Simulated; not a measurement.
## 1,4-phenylene with isocyanide ends, between Au (111) faces with adatoms

Where do the molecule's levels lie against the Fermi level, and what passes?

Method: DFT PBE, plane waves, PAW; relaxation of a junction, electrodes held but for their tips, in the first sound run; inputs show where later runs differ.

Most raw output is cut from this account.

### Step 1. Starting point

The cell holds 61 atoms: 47 Au, 8 C, 2 N and 4 H. Cell: a = 8.825 Å, b = 8.825 Å, c = 26.021 Å, α = 90.0°, β = 90.0°, γ = 60.0°. Electrodes: Au (111) 3x3 face with an adatom; the apex atoms were set 11.946 Å apart; the free molecule is [C-]#[N+]c1ccc([N+]#[C-])cc1. Regions: lower lead, 28 atoms (28 Au); bridge, 14 atoms (8 C, 2 N and 4 H); upper lead, 19 atoms (19 Au). The structure is stacked along c, and the current runs across the ab planes.

### Step 2. Relaxing the junction

The bridge and the electrodes' tips relax, while 45 atoms stay at the lead's spacing, so that the ends still repeat as a lead.

input.yaml

```yaml
crystal:
  lattice:
    - [8.8246926292, 0.0, 0.0]
    - [4.4123463146, 7.6424079975, 0.0]
    - [0.0, 0.0, 26.0205370811]
  atoms:
    - { symbol: Au, position: [0.833333333, 0.833333333, 0.0] }
    - { symbol: Au, position: [0.833333333, 0.166666667, 0.0] }
    - { symbol: Au, position: [0.833333333, 0.5, 0.0] }
    - { symbol: Au, position: [0.166666667, 0.833333333, 0.0] }
    - { symbol: Au, position: [0.166666667, 0.166666667, 0.0] }
    - { symbol: Au, position: [0.166666667, 0.5, 0.0] }
    - { symbol: Au, position: [0.5, 0.833333333, 0.0] }
    - { symbol: Au, position: [0.5, 0.166666667, 0.0] }
    - { symbol: Au, position: [0.5, 0.5, 0.0] }
    - { symbol: Au, position: [0.944444444, 0.944444444, 0.092303134] }
    - { symbol: Au, position: [0.944444444, 0.277777778, 0.092303134] }
    - { symbol: Au, position: [0.944444444, 0.611111111, 0.092303134] }
    - { symbol: Au, position: [0.277777778, 0.944444444, 0.092303134] }
    - { symbol: Au, position: [0.277777778, 0.277777778, 0.092303134] }
    - { symbol: Au, position: [0.277777778, 0.611111111, 0.092303134] }
    - { symbol: Au, position: [0.611111111, 0.944444444, 0.092303134] }
    - { symbol: Au, position: [0.611111111, 0.277777778, 0.092303134] }
    - { symbol: Au, position: [0.611111111, 0.611111111, 0.092303134] }
    - { symbol: Au, position: [0.055555556, 0.055555556, 0.184606268] }
    - { symbol: Au, position: [0.055555556, 0.388888889, 0.184606268] }
    - { symbol: Au, position: [0.055555556, 0.722222222, 0.184606268] }
    - { symbol: Au, position: [0.388888889, 0.055555556, 0.184606268] }
    - { symbol: Au, position: [0.388888889, 0.388888889, 0.184606268] }
    - { symbol: Au, position: [0.388888889, 0.722222222, 0.184606268] }
    - { symbol: Au, position: [0.722222222, 0.055555556, 0.184606268] }
    - { symbol: Au, position: [0.722222222, 0.388888889, 0.184606268] }
    - { symbol: Au, position: [0.722222222, 0.722222222, 0.184606268] }
    - { symbol: Au, position: [0.5, 0.5, 0.270448182] }
    - { symbol: C, position: [0.50000236, 0.500001337, 0.348663324] }
    - { symbol: "N", position: [0.500003719, 0.500002107, 0.393696318] }
    - { symbol: C, position: [0.500003931, 0.500002268, 0.447049299] }
    - { symbol: C, position: [0.361791683, 0.500003556, 0.473192855] }
    - { symbol: C, position: [0.361796038, 0.499995516, 0.526807322] }
    - { symbol: C, position: [0.500007463, 0.499996512, 0.552950709] }
    - { symbol: C, position: [0.638217145, 0.500000265, 0.526807143] }
    - { symbol: C, position: [0.638217481, 0.499998803, 0.473192675] }
    - { symbol: "N", position: [0.500007095, 0.499996889, 0.60630369] }
    - { symbol: C, position: [0.500004503, 0.499998026, 0.651336676] }
    - { symbol: H, position: [0.255458394, 0.500010089, 0.452098198] }
    - { symbol: H, position: [0.255469108, 0.499989763, 0.547902115] }
    - { symbol: H, position: [0.74454502, 0.500004444, 0.547901798] }
    - { symbol: H, position: [0.744548711, 0.49999541, 0.452097779] }
    - { symbol: Au, position: [0.5, 0.5, 0.729551818] }
    - { symbol: Au, position: [0.277777778, 0.277777778, 0.815393732] }
    - { symbol: Au, position: [0.277777778, 0.611111111, 0.815393732] }
    - { symbol: Au, position: [0.277777778, 0.944444444, 0.815393732] }
    - { symbol: Au, position: [0.611111111, 0.277777778, 0.815393732] }
    - { symbol: Au, position: [0.611111111, 0.611111111, 0.815393732] }
    - { symbol: Au, position: [0.611111111, 0.944444444, 0.815393732] }
    - { symbol: Au, position: [0.944444444, 0.277777778, 0.815393732] }
    - { symbol: Au, position: [0.944444444, 0.611111111, 0.815393732] }
    - { symbol: Au, position: [0.944444444, 0.944444444, 0.815393732] }
    - { symbol: Au, position: [0.388888889, 0.388888889, 0.907696866] }
    - { symbol: Au, position: [0.388888889, 0.722222222, 0.907696866] }
    - { symbol: Au, position: [0.388888889, 0.055555556, 0.907696866] }
    - { symbol: Au, position: [0.722222222, 0.388888889, 0.907696866] }
    - { symbol: Au, position: [0.722222222, 0.722222222, 0.907696866] }
    - { symbol: Au, position: [0.722222222, 0.055555556, 0.907696866] }
    - { symbol: Au, position: [0.055555556, 0.388888889, 0.907696866] }
    - { symbol: Au, position: [0.055555556, 0.722222222, 0.907696866] }
    - { symbol: Au, position: [0.055555556, 0.055555556, 0.907696866] }
kpoints:
  mp_grid: { grid: [2, 2, 1] }
scf:
  occupations: { method: fermi_dirac, width: 0.1 }
hamiltonian:
  xc: pbe
relax:
  constraints:
    - { sites: [0, 1, 2, 3, 4, 5, 6, 7, 8, 9, 10, 11, 12, 13, 14, 15, 16, 17, 18, 19, 20, 21, 22, 23, 24, 25, 26, 43, 44, 45, 46, 47, 48, 49, 50, 51, 52, 53, 54, 55, 56, 57, 58, 59, 60] }
  f_tol: 0.05
  max_steps: 35
```

Started as:

```bash
$ dft run input.yaml --threads 4 --pin off --max-ram 16384MiB --backend cpu --events-out ev --progress --plain --runs-dir out
```

Run time: 6.2 min. Hardware: 4 threads of Arm Neoverse V1, shared host; peak memory 10 GiB; 24 min of CPU time.

This run has no spin polarisation although its electron count is odd.

Step by step:

```csv
step,energy less that of the first step (eV),largest force component (eV/Å)
1,0.0000,1.6713
2,-0.0666,0.6566
3,-0.0843,0.1339
4,-0.0851,0.0605
5,-0.0852,0.0071
```

Forces are held to the 2 operations that the run works with; a distortion that breaks them can't arise in this run.

The atoms that moved most (Å):

```csv
atom,dx,dy,dz,length
Au28,0.000,0.020,0.027,0.034
Au43,0.000,-0.020,-0.027,0.034
C29,0.000,0.010,-0.032,0.033
C38,0.000,-0.010,0.032,0.033
C31,0.000,0.003,-0.029,0.029
C34,0.000,-0.003,0.029,0.029
N30,0.000,0.006,-0.018,0.019
N37,0.000,-0.006,0.018,0.019
```

This step gave:

```
energy at zero smearing : -620846.1450 eV
```

The largest force component on a free atom ends at 0.007 eV/Å, under the limit of 0.05. The apex atoms end 11.89 Å apart, and their nearest bridge atoms lie at 1.98 Å (Au–C) and 1.98 Å (Au–C).

### Step 3. Transmission

This step: DFT PBE, plane waves, PAW; transmission of a junction between electrodes.

The cell is now read as a scatterer between two semi-infinite leads, named by two sites one period apart. The scattering states in its self-consistent potential are matched to the leads' states at each energy. A mesh across the current samples the surface zone of the faces.

input.yaml

```yaml
crystal:
  lattice:
    - [8.8246926292, 0.0, 0.0]
    - [4.4123463146, 7.6424079975, 0.0]
    - [0.0, 0.0, 26.0205370811]
  atoms:
    - { symbol: Au, position: [0.8333333335, 0.833333333, 0.0] }
    - { symbol: Au, position: [0.833333333, 0.166666667, 0.0] }
    - { symbol: Au, position: [0.833333333, 0.5, 0.0] }
    - { symbol: Au, position: [0.166666667, 0.833333333, 0.0] }
    - { symbol: Au, position: [0.1666666665, 0.166666667, 0.0] }
    - { symbol: Au, position: [0.166666667, 0.5, 0.0] }
    - { symbol: Au, position: [0.5, 0.833333333, 0.0] }
    - { symbol: Au, position: [0.5, 0.166666667, 0.0] }
    - { symbol: Au, position: [0.5, 0.5, 0.0] }
    - { symbol: Au, position: [0.9444444445, 0.944444444, 0.092303134] }
    - { symbol: Au, position: [0.944444444, 0.277777778, 0.092303134] }
    - { symbol: Au, position: [0.9444444445, 0.611111111, 0.092303134] }
    - { symbol: Au, position: [0.277777778, 0.944444444, 0.092303134] }
    - { symbol: Au, position: [0.277777778, 0.277777778, 0.092303134] }
    - { symbol: Au, position: [0.277777778, 0.611111111, 0.092303134] }
    - { symbol: Au, position: [0.6111111115, 0.944444444, 0.092303134] }
    - { symbol: Au, position: [0.611111111, 0.277777778, 0.092303134] }
    - { symbol: Au, position: [0.611111111, 0.611111111, 0.092303134] }
    - { symbol: Au, position: [0.0555555555, 0.055555556, 0.184606268] }
    - { symbol: Au, position: [0.0555555555, 0.388888889, 0.184606268] }
    - { symbol: Au, position: [0.055555556, 0.722222222, 0.184606268] }
    - { symbol: Au, position: [0.3888888885, 0.055555556, 0.184606268] }
    - { symbol: Au, position: [0.388888889, 0.388888889, 0.184606268] }
    - { symbol: Au, position: [0.388888889, 0.722222222, 0.184606268] }
    - { symbol: Au, position: [0.722222222, 0.055555556, 0.184606268] }
    - { symbol: Au, position: [0.722222222, 0.388888889, 0.184606268] }
    - { symbol: Au, position: [0.722222222, 0.722222222, 0.184606268] }
    - { symbol: Au, position: [0.4986652675, 0.5026693585, 0.2714920739] }
    - { symbol: C, position: [0.4993716886, 0.501258679, 0.3474459117] }
    - { symbol: "N", position: [0.4995995749, 0.50080531, 0.3929910887] }
    - { symbol: C, position: [0.4998058543, 0.5003927326, 0.4459251183] }
    - { symbol: C, position: [0.3620281957, 0.500184679, 0.4733153775] }
    - { symbol: C, position: [0.3622128746, 0.499815321, 0.5266846225] }
    - { symbol: C, position: [0.500198587, 0.4996072674, 0.5540748817] }
    - { symbol: C, position: [0.6379762097, 0.4998153893, 0.5266846247] }
    - { symbol: C, position: [0.637791599, 0.5001846107, 0.4733153753] }
    - { symbol: "N", position: [0.5004048848, 0.49919469, 0.6070089113] }
    - { symbol: C, position: [0.5006303676, 0.498741321, 0.6525540883] }
    - { symbol: H, position: [0.2554711943, 0.5003325741, 0.4521765691] }
    - { symbol: H, position: [0.2558037684, 0.4996674259, 0.5478234309] }
    - { symbol: H, position: [0.7445334841, 0.4996669573, 0.5478234323] }
    - { symbol: H, position: [0.7442004414, 0.5003330427, 0.4521765677] }
    - { symbol: Au, position: [0.501334626, 0.4973306415, 0.7285079261] }
    - { symbol: Au, position: [0.277777778, 0.277777778, 0.815393732] }
    - { symbol: Au, position: [0.277777778, 0.611111111, 0.815393732] }
    - { symbol: Au, position: [0.277777778, 0.944444444, 0.815393732] }
    - { symbol: Au, position: [0.611111111, 0.277777778, 0.815393732] }
    - { symbol: Au, position: [0.611111111, 0.611111111, 0.815393732] }
    - { symbol: Au, position: [0.6111111115, 0.944444444, 0.815393732] }
    - { symbol: Au, position: [0.944444444, 0.277777778, 0.815393732] }
    - { symbol: Au, position: [0.9444444445, 0.611111111, 0.815393732] }
    - { symbol: Au, position: [0.9444444445, 0.944444444, 0.815393732] }
    - { symbol: Au, position: [0.388888889, 0.388888889, 0.907696866] }
    - { symbol: Au, position: [0.388888889, 0.722222222, 0.907696866] }
    - { symbol: Au, position: [0.3888888885, 0.055555556, 0.907696866] }
    - { symbol: Au, position: [0.722222222, 0.388888889, 0.907696866] }
    - { symbol: Au, position: [0.722222222, 0.722222222, 0.907696866] }
    - { symbol: Au, position: [0.722222222, 0.055555556, 0.907696866] }
    - { symbol: Au, position: [0.0555555555, 0.388888889, 0.907696866] }
    - { symbol: Au, position: [0.055555556, 0.722222222, 0.907696866] }
    - { symbol: Au, position: [0.0555555555, 0.055555556, 0.907696866] }
kpoints:
  mp_grid: { grid: [4, 4, 1] }
scf:
  occupations: { method: fermi_dirac, width: 0.1 }
hamiltonian:
  xc: pbe
output:
  transmission:
    leads: [[52, 8]]
    e_range: [-1.26, 1.26]
    de: 0.035
    kmesh: [4, 4]
  dos: { projected: true, e_range: [-5, 4] }
  write_potential: true
  write_density: true
  volumetric_format: npy
  elf: true
```

Wall time 2.5 h (4 threads); peak memory 12 GiB.

This step gave:

- energy at zero smearing: -620848.1618 eV
- transmission at the energy nearest the Fermi level, one spin: 0.04057
- step of the lead's Hamiltonian: 36.9 meV
- conductance of the junction: 0.04920 G₀
- conductance of the bulk lead, a 3×3 cell, mean over the mesh: 7.655 G₀
- channels of the bulk lead, one spin, mean over the mesh: 7.312

The transmission, one spin by energy, zero at the Fermi level:

```csv
energy (eV),"transmission, one spin"
-1.190,0.00111
-1.085,0.00128
-1.015,0.00140
-0.910,0.00156
-0.805,0.00192
-0.700,0.00239
-0.595,0.00312
-0.490,0.00418
-0.385,0.00614
-0.315,0.00820
-0.210,0.0135
-0.105,0.0235
0.000,0.0406
0.105,0.108
0.210,0.331
0.315,0.876
0.350,0.936
0.385,0.846
0.490,0.332
0.595,0.174
0.700,0.120
0.805,0.0953
0.910,0.0851
1.015,0.0829
1.085,0.0866
1.190,0.0950
```

The open channels of the lead, one spin by energy, zero at the Fermi level:

energy (eV), open channels of the lead, one spin and a bar from the least value:
```
    -1.26       5.69 
    -1.19       5.69 
    -1.08       5.69 
    -1.01       5.69 
    -0.91       5.69 
    -0.84       5.69 
    -0.73       5.69 
    -0.67       5.69 
    -0.56       5.81 ##
    -0.49       5.81 ##
    -0.39       6.56 ###########
    -0.32       6.56 ###########
    -0.21       7.69 #########################
    -0.14       7.69 #########################
    -0.04       7.69 #########################
     0.00       7.31 #####################
     0.04       7.56 ########################
     0.14       7.69 #########################
     0.21       7.69 #########################
     0.32       7.31 #####################
     0.39       7.31 #####################
     0.49       7.31 #####################
     0.56       7.31 #####################
     0.67       7.31 #####################
     0.73       7.31 #####################
     0.84       7.31 #####################
     0.91       7.31 #####################
     1.01       7.31 #####################
     1.08       8.06 ##############################
     1.19       8.06 ##############################
     1.26       7.88 ############################
```

Planar mean of the electrostatic potential energy, less the Fermi level against z:

```csv
z (Å),"planar mean of the electrostatic potential energy, less the Fermi level (eV)"
0,-16.2
1,0.0158
2,-12.5
3,-8.23
4,-3.11
5,-15.0
6,2.54
7,2.48
8,3.89
9,2.65
10,2.56
11,2.61
12,0.209
13,2.25
14,0.209
15,2.56
16,2.53
17,2.63
18,3.92
19,2.48
20,2.64
21,-14.8
22,-3.53
23,-7.74
24,-13.0
25,0.224
```

Projected DOS an atom over height of the atomic layer and energy from the Fermi level. Layers: Au9 Au9 Au9 Au C N C C2 C2 C N C Au Au9 Au9 (hydrogen named only where alone); broadened by a Gaussian of 0.15 eV, since few k-points sample the long cell.

Values in states/eV, 22 rows by 15 columns, each cell a mean:
```
0.31 0.24 0.18 0.17 0.37 0.15 0.01 1.02 1.02 0.01 0.15 0.37 0.17 0.18 0.24
0.25 0.20 0.26 0.13 0.16 0.05 0.02 0.31 0.31 0.02 0.05 0.16 0.13 0.26 0.20
0.21 0.20 0.25 0.12 0.23 0.06 0.04 0.06 0.06 0.04 0.06 0.23 0.12 0.25 0.20
0.13 0.19 0.19 0.22 0.50 0.07 0.11 0.13 0.13 0.11 0.07 0.50 0.22 0.19 0.19
0.16 0.25 0.25 0.18 0.50 0.06 0.11 0.13 0.13 0.11 0.06 0.50 0.18 0.25 0.25
0.32 0.32 0.29 0.15 0.22 0.03 0.03 0.04 0.04 0.03 0.03 0.22 0.15 0.29 0.32
0.32 0.26 0.30 0.17 0.12 0.02 0.01 0.01 0.01 0.01 0.02 0.12 0.17 0.30 0.26
0.24 0.22 0.28 0.16 0.09 0.02 0.00 0.00 0.00 0.00 0.02 0.09 0.16 0.28 0.22
0.21 0.24 0.29 0.11 0.06 0.01 0.00 0.00 0.00 0.00 0.01 0.06 0.11 0.29 0.24
0.42 0.42 0.50 0.12 0.05 0.01 0.00 0.00 0.00 0.00 0.01 0.05 0.12 0.50 0.42
1.20 1.08 1.05 0.22 0.07 0.02 0.00 0.00 0.00 0.00 0.02 0.07 0.22 1.05 1.08
2.61 2.52 2.25 0.58 0.09 0.05 0.01 0.01 0.01 0.01 0.05 0.09 0.58 2.25 2.52
2.01 2.46 2.86 1.14 0.14 0.08 0.01 0.02 0.02 0.01 0.08 0.14 1.14 2.86 2.46
1.63 2.06 2.70 1.71 0.19 0.08 0.02 0.03 0.03 0.02 0.08 0.19 1.71 2.70 2.06
1.83 1.81 2.83 2.61 0.22 0.12 0.06 0.06 0.06 0.06 0.12 0.22 2.61 2.83 1.81
2.51 1.71 2.65 4.58 0.29 0.19 0.12 0.12 0.12 0.12 0.19 0.29 4.58 2.65 1.71
1.85 1.82 2.44 5.45 0.27 0.16 0.13 0.15 0.15 0.13 0.16 0.27 5.45 2.44 1.82
1.89 2.00 2.88 4.21 0.18 0.11 0.07 0.76 0.76 0.07 0.11 0.18 4.21 2.88 2.00
2.94 2.59 2.94 2.85 0.14 0.12 0.04 0.93 0.93 0.04 0.12 0.14 2.85 2.94 2.59
2.64 2.67 2.34 2.40 0.13 0.20 0.03 0.11 0.11 0.03 0.20 0.13 2.40 2.34 2.67
2.45 2.22 2.04 2.66 0.15 0.36 0.04 0.08 0.08 0.04 0.36 0.15 2.66 2.04 2.22
2.25 1.87 1.87 1.93 0.16 0.23 0.04 0.06 0.06 0.04 0.23 0.16 1.93 1.87 1.87
```
Columns: height of the atomic layer (Å) from 0 to 23.6 (not evenly spaced); rows upwards: energy from the Fermi level (eV) from -4.97 to 1.47.

Electrostatic potential energy in the ca plane at fractional y = 0.497, with atoms of Au and C and N and H within 0.2 Å of it. With pseudopotentials it is smooth inside the atoms' cores, unlike the true potential.

Ten even steps from '0' (-53 eV) to '9' (13 eV), each cell a mean:
```
99999999999999999999999999999999999999998767
99999999999999999999999999999999999999999888
99999999999999999999999999999999999999999999
99999999999999999999999999999999999999999999
99999999999999987899998899999999999999999999
99999999999999962799985379999999999999999989
99999999999999963678865489999999999999999877
99999999999999985125412789999999999999998656
99889999999999983004200689999999999889998767
97546898888888875236523688888888997546899888
84212586235336623678874236424523774212689999
72111473002003300588872004101100562111489999
73111574114114411588873025202301673111589999
86334788668667765457644568767767886334799989
98878999999999984004301689999999998878998877
99999999999999984004300689999999999999998656
99999999999999975457744689999999999999998767
99999999999999952689884279999999999999999888
99999999999999976899997689999999999999999999
99999999999999999999999999999999999999999999
99999999999999999999999999999999999999999999
99999999999999999999999999999999999999999989
99999999999999999999999999999999999999999877
99999999999999999999999999999999999999998756
```
Columns run along c (16.0 Å, from fractional 0.23 to 0.84 of the cell; values clipped at the 3rd and 97th percentile), rows up along a (8.8 Å). Atoms in or near the plane, at fractional coordinates: Au at (0.27, 0.50), C at (0.35, 0.50), N at (0.39, 0.50), C at (0.45, 0.50), C at (0.47, 0.36), C at (0.53, 0.36), C at (0.55, 0.50), C at (0.53, 0.64), C at (0.47, 0.64), N at (0.61, 0.50), C at (0.65, 0.50), H at (0.45, 0.26), H at (0.55, 0.26), H at (0.55, 0.74) and more.

ELF in the ca plane at fractional y = 0.497, with atoms of Au and C and N and H within 0.2 Å of it. It is the smooth field of the valence electrons, not physical close to the nuclei.

Ten even steps from '0' (0.00 × 1e-1) to '9' (9.99 × 1e-1), each cell a mean:
```
00000000000000000000000000000000001123333212
00000000000122000001221000000000000122222211
00000000002687400016875100000000000112221111
00000000005999820049998300000000000111221111
00000000005999940179999300000000000111221111
00000000004999961289998200000000000112222111
11100000001799964479995000000001101122332212
22211111100278647747861001111112221123343212
33224444531145128713630145444323332222333212
44336657774268657647843577667533443222222211
65348658767657853368646768747734555322221111
76448327427712530145138616615735775322211101
66448538647635741257447647736734665322211111
54337767776468855568854678767634554222222111
43335545652146338724631356555423432222332212
22222222210156338724740013222222221123343212
11110000000599866579983000000011111122333212
00000000003999962389997100000000000122222211
00000000005999950179998300000000000112221111
00000000005999830059998300000000000111221111
00000000004898610027987200000000000111221111
00000000001354200003442000000000000112222111
00000000000000000000000000000000001122332212
00000000000000000000000000000000001123333212
```
Columns run along c (16.0 Å, from fractional 0.27 to 0.89 of the cell), rows up along a (8.8 Å). Atoms in or near the plane, at fractional coordinates: C at (0.35, 0.50), N at (0.39, 0.50), C at (0.45, 0.50), C at (0.47, 0.36), C at (0.53, 0.36), C at (0.55, 0.50), C at (0.53, 0.64), C at (0.47, 0.64), N at (0.61, 0.50), C at (0.65, 0.50), H at (0.45, 0.26), H at (0.55, 0.26), H at (0.55, 0.74), H at (0.45, 0.74) and more.

(Continued in part 2 of 2.)

[Logs are printed without paths, hosts, clocks, repeated set-up lines and the standing remarks that a program may print on its own settings, such as how far it seeks lower states.]

[Hosts, paths, dates, database ids (printed as entryN), source tags and the programs' standing remarks are cut or masked in the printed files.]
